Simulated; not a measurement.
# Superlattices: InGaAs2 by DFT and G0W0, part 2 of 3

Wanted: a short ladder of methods on each member of a series (InGaAs2; superlattices).

LDA, HSE06 and G0W0, plane waves, PAW. Known limits of the many-body steps: not at the basis limit; no spin-orbit coupling; coarse k mesh.

So far. Step 3 (InGaAs2, (InAs)1(GaAs)1 along [001]: G0W0): The gap on the mesh goes from 0.90 eV to 1.14 eV, a correction of +0.24 eV. Between the two edge states, bare exchange in place of the xc potential would open the gap by 4.94 eV, and correlation takes back 4.70 eV. Step 4 (InGaAs2, (InAs)1(GaAs)1 along [001]: HSE06): The gap stands +0.90 eV against LDA.

The structure was built from a prototype and need not be the compound's stable phase.

In doubt: masses and optical values from hybrid runs of this build are listed as unsure, which bears on the screening that GW takes from such a start.

## Step 5: InGaAs2, (InAs)2(GaAs)2 along [001]: LDA

This step: DFT, LDA, plane waves, PAW.

The input, input.yaml:

```yaml
crystal:
  lattice:
    - [4.1082578285, 0.0, 0.0]
    - [0.0, 4.1079980128, 0.0]
    - [0.0, 0.0, 11.675547253]
  atoms:
    - { symbol: In, position: [0.0, 0.0, 0.0657742334] }
    - { symbol: As, position: [0.5, 0.0, 0.1997424418] }
    - { symbol: In, position: [0.5, 0.5, 0.3337288769] }
    - { symbol: As, position: [0.0, 0.5, 0.4687799813] }
    - { symbol: Ga, position: [0.0, 0.0, 0.5836899621] }
    - { symbol: As, position: [0.5, 0.0, 0.6997539084] }
    - { symbol: Ga, position: [0.5, 0.5, 0.8158145863] }
    - { symbol: As, position: [0.0, 0.5, 0.9307231993] }
kpoints:
  mp_grid: { grid: [6, 6, 2] }
  band_path:
    path:
      - [[0.0, 0.0, 0.0], [0.5, 0.0, 0.0], [0.5, 0.5, 0.0], [0.0, 0.5, 0.0], [0.0, 0.0, 0.0], [0.0, 0.0, 0.5], [0.5, 0.0, 0.5], [0.5, 0.5, 0.5], [0.0, 0.5, 0.5], [0.0, 0.0, 0.5]]
      - [[0.5, 0.0, 0.0], [0.5, 0.0, 0.5]]
      - [[0.0, 0.5, 0.0], [0.0, 0.5, 0.5]]
      - [[0.5, 0.5, 0.0], [0.5, 0.5, 0.5]]
    npoints: 10
hamiltonian:
  xc: lda
scf:
  occupations: { method: fermi_dirac, width: 0.02 }
  n_extra_bands: 6
output:
  eigenvalues: true
  forces: true
  stress: true
  write_density: true
  write_potential: true
  elf: true
  volumetric_format: npy
```

Launch:

```console
> dft run input.yaml --threads 3 --pin off --max-ram 92160MiB --backend cuda --events-out ev --progress --plain --runs-dir out --devices 1 --max-vram 13GiB  # rebuilt from the run's record
```

Numbers of over 12 decimals in the logs are rounded to 6 here.

Log:

```text
[...]
GPUs: using 1 of 1 available (devices: 1).
[...]
GPU FFT provider: cuFFT
GPU libraries: cuBLAS 13.8.2, cuFFT 12.4.0, cuSOLVER 12.3.4
Crystal: 8 atoms, lattice volume = 197.045 Å³
Basis set: ecut = 420 eV, 3887 PW (Γ)
Bands: 62, of which v1, the nominal top of the filled ones, is band 56 counted from 1 (55 counted from 0)
Symmetry: 4 space group operations
[...]
k-point 0: bands = [... 52 lower, 6.4937, 7.8805, 7.8815, 8.0060, 8.0064, 9.1959, 9.3237, 10.1125, ... 2 higher]
  k-point 1: bands = [... 52 lower, 7.2131, 7.2133, 7.5526, 7.5533, 9.1361, 9.2148, 9.9055, 9.9125, ... 2 higher]
  k-point 2: bands = [... 52 lower, 6.4091, 6.6143, 7.3269, 7.9000, 9.3913, 9.5157, 10.2250, 10.5105, ... 2 higher]
  k-point 31: bands = [... 52 lower, 5.1166, 5.1247, 5.1247, 5.1276, 10.2667, 10.2959, 10.3891, 10.4399, ... 2 higher]
[key lines of the parts left out:]
SCF converged after 7 iterations
Free energy (F): -37424.888840 eV
Fermi energy:    8.007089 eV
P = ⅓ Tr σ = -0.0124 GPa (-0.124 kbar)
```

Elapsed: 19 s, on 1 × NVIDIA H100 80GB HBM3 (shared by 6 runs) with 3 threads of AMD EPYC 7R13 (Zen 3), shared host; peak memory 1.1 GiB; 43 s of CPU time.

Numbers from this step:

| Property | Result |
| --- | --- |
| pressure | -0.01237 GPa |
| gap | 3.36e-4 eV |
| valence top at | Γ |
| conduction bottom at | Γ |
| least direct gap | 3.36e-4 eV |

At this level the bands touch or overlap.

Electronic bands along the path, in eV, zero at the top of the highest nominally filled band:

```csv
point,band 53,band 54,band 55,band 56,band 57,band 58,band 59,band 60
Γ,-1.51,-0.13,-0.12,0.00,0.00,1.19,1.32,2.11
halfway,-1.49,-1.27,-1.26,-0.25,1.58,1.75,2.06,2.32
X,-1.15,-1.14,-0.86,-0.81,0.70,0.72,2.52,2.53
halfway,-2.36,-2.33,-1.89,-1.85,2.47,2.50,2.70,2.77
S,-2.61,-2.60,-2.59,-2.59,1.30,1.31,1.71,1.71
halfway,-2.36,-2.33,-1.89,-1.85,2.47,2.50,2.70,2.77
Y,-1.15,-1.14,-0.86,-0.81,0.70,0.72,2.52,2.53
halfway,-1.49,-1.27,-1.26,-0.25,1.58,1.75,2.06,2.32
Γ,-1.51,-0.13,-0.12,0.00,0.00,1.19,1.32,2.11
halfway,-1.15,-1.15,-0.17,-0.17,0.83,1.19,1.36,2.04
Z,-0.79,-0.79,-0.45,-0.45,1.13,1.21,1.90,1.91
halfway,-0.83,-0.80,-0.60,-0.46,0.99,1.22,1.83,2.43
U,-1.54,-1.52,-0.86,-0.81,1.52,1.57,2.04,2.12
halfway,-2.11,-2.04,-1.93,-1.84,1.86,1.90,2.26,2.29
R,-2.89,-2.88,-2.88,-2.88,2.26,2.29,2.38,2.43
halfway,-2.11,-2.04,-1.93,-1.84,1.86,1.90,2.26,2.29
T,-1.54,-1.52,-0.86,-0.81,1.52,1.57,2.04,2.12
halfway,-0.83,-0.80,-0.60,-0.46,0.99,1.22,1.83,2.43
Z,-0.79,-0.79,-0.45,-0.45,1.13,1.21,1.90,1.91
jump to X,-1.15,-1.14,-0.86,-0.81,0.70,0.72,2.52,2.53
halfway,-1.53,-1.52,-0.86,-0.81,1.08,1.08,2.37,2.39
U,-1.54,-1.52,-0.86,-0.81,1.52,1.57,2.04,2.12
jump to Y,-1.15,-1.14,-0.86,-0.81,0.70,0.72,2.52,2.53
halfway,-1.53,-1.52,-0.86,-0.81,1.08,1.08,2.37,2.39
T,-1.54,-1.52,-0.86,-0.81,1.52,1.57,2.04,2.12
jump to S,-2.61,-2.60,-2.59,-2.59,1.30,1.31,1.71,1.71
```

It takes space group P-4m2 (No. 115, tetragonal). The conventional cell has a = 4.108 Å, b = 4.108 Å, c = 11.676 Å, α = 90.00°, β = 90.00°, γ = 90.00°. Nearest to In lie 4 As at 2.58 to 2.59 Å. Nearest to As lie 4 In at 2.58 Å. Nearest to As lie 2 Ga at 2.45 Å and 2 In at 2.59 Å. Nearest to Ga lie 4 As at 2.45 to 2.46 Å. As has 4 Ga at 2.46 Å nearest. It derives from InAs. Farther neighbours are not listed.

The structure was relaxed with LDA.

## Step 6: InGaAs2, (InAs)2(GaAs)2 along [001]: G0W0

This step: G0W0 on HSE06, plane waves, PAW.

The input, input.yaml:

```yaml
crystal:
  lattice:
    - [4.1082578285, 0.0, 0.0]
    - [0.0, 4.1079980128, 0.0]
    - [0.0, 0.0, 11.675547253]
  atoms:
    - { symbol: In, position: [0.0, 0.0, 0.0657742334] }
    - { symbol: As, position: [0.5, 0.0, 0.1997424418] }
    - { symbol: In, position: [0.5, 0.5, 0.3337288769] }
    - { symbol: As, position: [0.0, 0.5, 0.4687799813] }
    - { symbol: Ga, position: [0.0, 0.0, 0.5836899621] }
    - { symbol: As, position: [0.5, 0.0, 0.6997539084] }
    - { symbol: Ga, position: [0.5, 0.5, 0.8158145863] }
    - { symbol: As, position: [0.0, 0.5, 0.9307231993] }
kpoints:
  mp_grid: { grid: [4, 4, 2] }
hamiltonian:
  xc: hse06
scf:
  occupations: { method: fixed }
gw:
  n_empty_bands: 344
  ecut_chi: 84
  qp_bands: [v2, c2]
  qp_kpoints: band_edges
  screening: { model: contour_deformation }
```

Log:

```text
GPUs: using 1 of 1 available (devices: 1).
[...]
GPU FFT provider: cuFFT
GPU libraries: cuBLAS 13.8.2, cuFFT 12.4.0, cuSOLVER 12.3.4
Crystal: 8 atoms, lattice volume = 197.045 Å³
Basis set: ecut = 420 eV, 3887 PW (Γ)
Bands: 68, of which v1, the nominal top of the filled ones, is band 56 counted from 1 (55 counted from 0)
Symmetry: 4 space group operations
[...]
k-points: 18 of 32
[...]
1    57      9.8091    -7.1395    -3.6020   -10.6777  0.7862     9.7455     9.7454  root
     1    58      9.8848    -7.6241    -3.5587   -11.1492  0.7855     9.8513     9.8513  root
[...]
16    55      5.1254   -15.4846     1.9510   -13.4867  0.7502     5.0784     5.0785  root
    16    56      5.1254   -15.4846     1.9510   -13.4867  0.7502     5.0784     5.0785  root
    16    57      9.9219    -6.5140    -3.5112    -9.8893  0.7930     9.7865     9.7860  root
    16    58      9.9284    -6.5121    -3.5079    -9.8847  0.7932     9.7937     9.7932  root
[key lines of the parts left out:]
Free energy (F): -38202.113973 eV
Fermi energy:    7.922521 eV
```

It took 2.3 min on 1 × NVIDIA H100 80GB HBM3 (shared by 6 runs) with 3 threads; peak memory 2.8 GiB.

This step gave:

```
bands summed                                 : 400
RPA ε∞ on this mesh (eigenvalues)            : 16.78, 20.23, 20.24
plane waves in the screening matrix          : 325
G0W0 gap on the mesh                         : 1.184 eV
k of the valence top                         : 0, 0, 0
k of the conduction bottom                   : 0, 0, 0
starting gap on the mesh                     : 0.9423 eV
least direct G0W0 gap on the computed points : 1.184 eV
```

The gap on the mesh goes from 0.94 eV to 1.18 eV, a correction of +0.24 eV. Between the two edge states, bare exchange in place of the xc potential would open the gap by 4.96 eV, and correlation takes back 4.71 eV.

## Step 7: InGaAs2, (InAs)2(GaAs)2 along [001]: HSE06

This step: DFT, HSE06, plane waves, PAW.

input.yaml: that of step 6 with these lines changed.

```diff
@@ -19,8 +19,9 @@
 scf:
-  occupations: { method: fixed }
-gw:
-  n_empty_bands: 344
-  ecut_chi: 84
-  qp_bands: [v2, c2]
-  qp_kpoints: band_edges
-  screening: { model: contour_deformation }
+  occupations: { method: fermi_dirac, width: 0.03 }
+  n_extra_bands: 6
+output:
+  eigenvalues: true
+  write_density: true
+  write_potential: true
+  elf: true
+  volumetric_format: npy
```

Log:

```text
[...]
GPUs: using 1 of 1 available (devices: 1).
[...]
GPU FFT provider: cuFFT
GPU libraries: cuBLAS 13.8.2, cuFFT 12.4.0, cuSOLVER 12.3.4
Crystal: 8 atoms, lattice volume = 197.045 Å³
Basis set: ecut = 420 eV, 3887 PW (Γ)
Bands: 62, of which v1, the nominal top of the filled ones, is band 56 counted from 1 (55 counted from 0)
Symmetry: 4 space group operations
[...]
k-points: 18 of 32
[...]
Fermi energy:    8.404214 eV
[...]
--- Band table (eV; the first three rows and the last of 18) ---
  k-point 0: bands = [... 52 lower, 6.2953, 7.8236, 7.9221, 7.9225, 8.8648, 9.8334, 10.0111, 10.8027, ... 2 higher]
  k-point 1: bands = [... 52 lower, 7.0791, 7.0793, 7.4495, 7.4503, 9.8091, 9.8848, 10.6572, 10.7241, ... 2 higher]
  k-point 2: bands = [... 52 lower, 6.3168, 6.5657, 6.6226, 7.6548, 10.2994, 10.5674, 10.8879, 11.1341, ... 2 higher]
  k-point 17: bands = [... 52 lower, 4.8212, 4.8213, 4.8431, 4.8436, 10.9035, 10.9647, 11.0411, 11.1264, ... 2 higher]
[key lines of the parts left out:]
Free energy (F): -38202.113973 eV
```

It took 54 s on 1 × NVIDIA H100 80GB HBM3 (shared by 6 runs) with 3 threads; peak memory 1.6 GiB.

Numbers from this step:

| Quantity | Value |
| --- | --- |
| gap | 0.9423 eV |
| valence top at | k = Γ |
| conduction bottom at | k = Γ |
| least direct gap | 0.9423 eV |

The gap stands +0.94 eV against LDA.

## Step 8: InGaAs2, (InAs)3(GaAs)3 along [001]: LDA

This step: DFT, LDA, plane waves, PAW.

The input, input.yaml:

```yaml
crystal:
  lattice:
    - [4.1082539928, 0.0, 0.0]
    - [0.0, 4.108179302, 0.0]
    - [0.0, 0.0, 17.5039159072]
  atoms:
    - { symbol: In, position: [0.0, 0.0, 0.04318077] }
    - { symbol: As, position: [0.5, 0.0, 0.1325275077] }
    - { symbol: In, position: [0.5, 0.5, 0.2219465809] }
    - { symbol: As, position: [0.0, 0.5, 0.3113628451] }
    - { symbol: In, position: [0.0, 0.0, 0.4007120461] }
    - { symbol: As, position: [0.5, 0.0, 0.4907468526] }
    - { symbol: Ga, position: [0.5, 0.5, 0.5673310134] }
    - { symbol: As, position: [0.0, 0.5, 0.6446773956] }
    - { symbol: Ga, position: [0.0, 0.0, 0.7219454976] }
    - { symbol: As, position: [0.5, 0.0, 0.7992115873] }
    - { symbol: Ga, position: [0.5, 0.5, 0.8765604187] }
    - { symbol: As, position: [0.0, 0.5, 0.9531428006] }
kpoints:
  mp_grid: { grid: [6, 6, 2] }
  band_path:
    path:
      - [[0.0, 0.0, 0.0], [0.5, 0.0, 0.0], [0.5, 0.5, 0.0], [0.0, 0.5, 0.0], [0.0, 0.0, 0.0], [0.0, 0.0, 0.5], [0.5, 0.0, 0.5], [0.5, 0.5, 0.5], [0.0, 0.5, 0.5], [0.0, 0.0, 0.5]]
      - [[0.5, 0.0, 0.0], [0.5, 0.0, 0.5]]
      - [[0.0, 0.5, 0.0], [0.0, 0.5, 0.5]]
      - [[0.5, 0.5, 0.0], [0.5, 0.5, 0.5]]
    npoints: 10
hamiltonian:
  xc: lda
scf:
  occupations: { method: fermi_dirac, width: 0.02 }
  n_extra_bands: 8
output:
  eigenvalues: true
  forces: true
  stress: true
  write_density: true
  write_potential: true
  elf: true
  volumetric_format: npy
```

Log:

```text
[...]
k-point 0: bands = [... 80 lower, 7.1078, 7.8944, 7.8995, 8.0216, 8.0217, 9.0964, 9.1156, 9.6175, ... 4 higher]
  k-point 1: bands = [... 80 lower, 7.5575, 7.5576, 7.8323, 7.8325, 9.0910, 9.0959, 9.1401, 9.2559, ... 4 higher]
  k-point 2: bands = [... 80 lower, 7.0963, 7.1601, 7.3921, 7.9222, 9.3421, 9.5055, 9.6811, 9.7943, ... 4 higher]
  k-point 31: bands = [... 80 lower, 5.2178, 5.2321, 5.2321, 5.2889, 9.7510, 9.7511, 9.8745, 9.8745, ... 4 higher]
[key lines of the parts left out:]
SCF converged after 8 iterations
Free energy (F): -56137.339000 eV
Fermi energy:    8.022864 eV
P = ⅓ Tr σ = -0.0048 GPa (-0.048 kbar)
```

Run time: 18 s. Hardware: 1 × NVIDIA H100 80GB HBM3 (shared by 6 runs) with 3 threads; peak memory 1.3 GiB; 45 s of CPU time.

Numbers from this step:

```yaml
pressure: -0.004803 GPa
gap: 1.59e-4 eV
valence_top_at: Γ
conduction_bottom_at: Γ
least_direct_gap: 1.59e-4 eV
```

At this level the bands touch or overlap.

The cell holds 12 atoms: 3 In, 6 As and 3 Ga. Its edges and angles: a = 4.108 Å, b = 4.108 Å, c = 17.504 Å, α = 90.0°, β = 90.0°, γ = 90.0°. It derives from InAs. Regions: InAs, 6 atoms (3 In and 3 As); GaAs, 6 atoms (3 Ga and 3 As). The structure's axis is c.

The structure was relaxed with LDA.

## Step 9: InGaAs2, (InAs)3(GaAs)3 along [001]: G0W0

This step: G0W0 on HSE06, plane waves, PAW.

The input, input.yaml:

```yaml
crystal:
  lattice:
    - [4.1082539928, 0.0, 0.0]
    - [0.0, 4.108179302, 0.0]
    - [0.0, 0.0, 17.5039159072]
  atoms:
    - { symbol: In, position: [0.0, 0.0, 0.04318077] }
    - { symbol: As, position: [0.5, 0.0, 0.1325275077] }
    - { symbol: In, position: [0.5, 0.5, 0.2219465809] }
    - { symbol: As, position: [0.0, 0.5, 0.3113628451] }
    - { symbol: In, position: [0.0, 0.0, 0.4007120461] }
    - { symbol: As, position: [0.5, 0.0, 0.4907468526] }
    - { symbol: Ga, position: [0.5, 0.5, 0.5673310134] }
    - { symbol: As, position: [0.0, 0.5, 0.6446773956] }
    - { symbol: Ga, position: [0.0, 0.0, 0.7219454976] }
    - { symbol: As, position: [0.5, 0.0, 0.7992115873] }
    - { symbol: Ga, position: [0.5, 0.5, 0.8765604187] }
    - { symbol: As, position: [0.0, 0.5, 0.9531428006] }
kpoints:
  mp_grid: { grid: [4, 4, 2] }
hamiltonian:
  xc: hse06
scf:
  occupations: { method: fixed }
gw:
  n_empty_bands: 516
  ecut_chi: 84
  qp_bands: [v4, c4]
  qp_kpoints: band_edges
  screening: { model: contour_deformation }
```

Log:

```text
[...]
GPUs: using 1 of 1 available (devices: 1).
[...]
GPU FFT provider: cuFFT
GPU libraries: cuBLAS 13.8.2, cuFFT 12.4.0, cuSOLVER 12.3.4
Crystal: 12 atoms, lattice volume = 295.421 Å³
Basis set: ecut = 420 eV, 5771 PW (Γ)
Bands: 101, of which v1, the nominal top of the filled ones, is band 84 counted from 1 (83 counted from 0)
Symmetry: 4 space group operations
[...]
k-points: 18 of 32
[...]
0    87      9.7804    -7.5077    -3.5634   -11.0504  0.7914     9.7596     9.7596  root
     0    88     10.2793    -7.1034    -3.5931   -10.6400  0.7950    10.2228    10.2227  root
[...]
17    85     10.3737    -6.7053    -3.5253   -10.1225  0.7975    10.2660    10.2656  root
    17    86     10.3737    -6.7053    -3.5253   -10.1225  0.7975    10.2660    10.2656  root
    17    87     10.5130    -6.7536    -3.5946   -10.2395  0.7957    10.4046    10.4043  root
    17    88     10.5130    -6.7536    -3.5946   -10.2395  0.7957    10.4046    10.4043  root
[key lines of the parts left out:]
Free energy (F): -57303.194814 eV
Fermi energy:    7.936920 eV
```

Run time: 5.2 min. Hardware: 1 × NVIDIA H100 80GB HBM3 (shared by 6 runs) with 3 threads; peak memory 4.6 GiB.

This step gave:

```yaml
bands_summed: 600
rpa_eps_infinity_on_this_mesh_eigenvalues: 13.54, 16.96, 16.97
plane_waves_in_the_screening_matrix: 495
g0w0_gap_on_the_mesh: 1.201 eV
k_of_the_valence_top: 0, 0, 0
k_of_the_conduction_bottom: 0, 0, 0
starting_gap_on_the_mesh: 0.9413 eV
least_direct_g0w0_gap_on_the_computed_points: 1.201 eV
```

The gap on the mesh goes from 0.94 eV to 1.20 eV, a correction of +0.26 eV. Between the two edge states, bare exchange in place of the xc potential would open the gap by 4.73 eV, and correlation takes back 4.47 eV.

## Step 10: InGaAs2, (InAs)3(GaAs)3 along [001]: HSE06

This step: DFT, HSE06, plane waves, PAW.

input.yaml: that of step 9 with these lines changed.

```diff
@@ -23,8 +23,5 @@
 scf:
-  occupations: { method: fixed }
-gw:
-  n_empty_bands: 516
-  ecut_chi: 84
-  qp_bands: [v4, c4]
-  qp_kpoints: band_edges
-  screening: { model: contour_deformation }
+  occupations: { method: fermi_dirac, width: 0.03 }
+  n_extra_bands: 8
+output:
+  eigenvalues: true
```

Log:

```text
[...]
GPUs: using 1 of 1 available (devices: 1).
[...]
GPU FFT provider: cuFFT
GPU libraries: cuBLAS 13.8.2, cuFFT 12.4.0, cuSOLVER 12.3.4
Crystal: 12 atoms, lattice volume = 295.421 Å³
Basis set: ecut = 420 eV, 5771 PW (Γ)
Bands: 92, of which v1, the nominal top of the filled ones, is band 84 counted from 1 (83 counted from 0)
Symmetry: 4 space group operations
[...]
k-points: 18 of 32
[...]
Fermi energy:    8.418240 eV
[...]
--- Band table (eV; the first three rows and the last of 18) ---
  k-point 0: bands = [... 80 lower, 6.9651, 7.8419, 7.9367, 7.9369, 8.8782, 9.7282, 9.7805, 10.2793, ... 4 higher]
  k-point 1: bands = [... 80 lower, 7.4457, 7.4458, 7.7427, 7.7430, 9.7270, 9.7586, 9.9228, 9.9563, ... 4 higher]
  k-point 2: bands = [... 80 lower, 7.0574, 7.0625, 7.1183, 7.6902, 10.0223, 10.0759, 10.2818, 10.7827, ... 4 higher]
  k-point 17: bands = [... 80 lower, 4.9299, 4.9519, 4.9519, 4.9999, 10.3737, 10.3737, 10.5131, 10.5131, ... 4 higher]
[key lines of the parts left out:]
Free energy (F): -57303.194814 eV
```

It took 43 s on 1 × NVIDIA H100 80GB HBM3 (shared by 6 runs) with 3 threads; peak memory 2.2 GiB.

This step gave:

```
gap                  : 0.9413 eV
valence top at       : k = Γ
conduction bottom at : k = Γ
least direct gap     : 0.9413 eV
```

The gap stands +0.94 eV against LDA.

## Step 11: InGaAs2, (InAs)4(GaAs)4 along [001]: LDA

This step: DFT, LDA, plane waves, PAW.

The input, input.yaml:

```yaml
crystal:
  lattice:
    - [4.110161801, 0.0, 0.0]
    - [0.0, 4.1103965836, 0.0]
    - [0.0, 0.0, 23.318089162]
  atoms:
    - { symbol: In, position: [0.0, 0.0, 0.0318732939] }
    - { symbol: As, position: [0.5, 0.0, 0.0988906758] }
    - { symbol: In, position: [0.5, 0.5, 0.1659535178] }
    - { symbol: As, position: [0.0, 0.5, 0.2330423071] }
    - { symbol: In, position: [0.0, 0.0, 0.3001262271] }
    - { symbol: As, position: [0.5, 0.0, 0.3671958241] }
    - { symbol: In, position: [0.5, 0.5, 0.4342087463] }
    - { symbol: As, position: [0.0, 0.5, 0.5017547273] }
    - { symbol: Ga, position: [0.0, 0.0, 0.559209383] }
    - { symbol: As, position: [0.5, 0.0, 0.6172182405] }
    - { symbol: Ga, position: [0.5, 0.5, 0.675126509] }
    - { symbol: As, position: [0.0, 0.5, 0.7330440534] }
    - { symbol: Ga, position: [0.0, 0.0, 0.7909592464] }
    - { symbol: As, position: [0.5, 0.0, 0.8488721979] }
    - { symbol: Ga, position: [0.5, 0.5, 0.906877514] }
    - { symbol: As, position: [0.0, 0.5, 0.964330978] }
kpoints:
  mp_grid: { grid: [6, 6, 2] }
  band_path:
    path:
      - [[0.0, 0.0, 0.0], [0.5, 0.0, 0.0], [0.5, 0.5, 0.0], [0.0, 0.5, 0.0], [0.0, 0.0, 0.0], [0.0, 0.0, 0.5], [0.5, 0.0, 0.5], [0.5, 0.5, 0.5], [0.0, 0.5, 0.5], [0.0, 0.0, 0.5]]
      - [[0.5, 0.0, 0.0], [0.5, 0.0, 0.5]]
      - [[0.0, 0.5, 0.0], [0.0, 0.5, 0.5]]
      - [[0.5, 0.5, 0.0], [0.5, 0.5, 0.5]]
    npoints: 10
hamiltonian:
  xc: lda
scf:
  occupations: { method: fermi_dirac, width: 0.02 }
  n_extra_bands: 9
output:
  eigenvalues: true
  forces: true
  stress: true
  write_density: true
  write_potential: true
  elf: true
  volumetric_format: npy
```

Log:

```text
[...]
GPUs: using 1 of 1 available (devices: 1).
[...]
GPU FFT provider: cuFFT
GPU libraries: cuBLAS 13.8.2, cuFFT 12.4.0, cuSOLVER 12.3.4
Crystal: 16 atoms, lattice volume = 393.945 Å³
Basis set: ecut = 420 eV, 7725 PW (Γ)
Bands: 121, of which v1, the nominal top of the filled ones, is band 112 counted from 1 (111 counted from 0)
Symmetry: 4 space group operations
[...]
k-point 0: bands = [... 108 lower, 7.4305, 7.9012, 7.9026, 8.0286, 8.0290, 9.0074, 9.0079, 9.4165, ... 5 higher]
  k-point 1: bands = [... 108 lower, 7.6969, 7.6972, 7.9417, 7.9422, 8.8269, 8.9212, 9.0380, 9.0616, ... 5 higher]
  k-point 2: bands = [... 108 lower, 7.4388, 7.4569, 7.5601, 7.9368, 9.2962, 9.3747, 9.4417, 9.5022, ... 5 higher]
  k-point 31: bands = [... 108 lower, 5.3076, 5.3194, 5.3451, 5.3451, 9.5439, 9.5489, 9.6620, 9.6735, ... 5 higher]
[key lines of the parts left out:]
SCF converged after 8 iterations
Free energy (F): -74849.792181 eV
Fermi energy:    8.031328 eV
P = ⅓ Tr σ = -0.0204 GPa (-0.204 kbar)
```

Run time: 25 s. Hardware: 1 × NVIDIA H100 80GB HBM3 (shared by 6 runs) with 3 threads; peak memory 1.6 GiB.

Numbers from this step:

* pressure: -0.02043 GPa
* gap: -0.001107 eV
* valence top at: Γ
* conduction bottom at: k = (0.000, 0.000, 0.050)
* least direct gap: 4.26e-4 eV

At this level the bands touch or overlap.

The cell holds 16 atoms: 4 In, 8 As and 4 Ga. Its edges and angles: a = 4.110 Å, b = 4.110 Å, c = 23.318 Å, α = 90.0°, β = 90.0°, γ = 90.0°. It derives from InAs. Regions: InAs, 8 atoms (4 In and 4 As); GaAs, 8 atoms (4 Ga and 4 As). The structure's axis is c.

The structure was relaxed with LDA.

[end of part 2 of 3]

[Paths, hosts, dates, memory and timing lines, banners, echoed tables and standing remarks are left out of the program output.]

[Logs are printed without paths, hosts, clocks, repeated set-up lines and the standing remarks that a program may print on its own settings, such as how far it seeks lower states.]

[Runs of the session that timed out or met a known fault of the program may be left out.]

[Cells called generated may have been cut or substituted from an entry of the Crystallography Open Database or the Materials Project.]

[Hosts, paths, dates, database ids (printed as entryN), source tags and the programs' standing remarks are cut or masked in the printed files.]
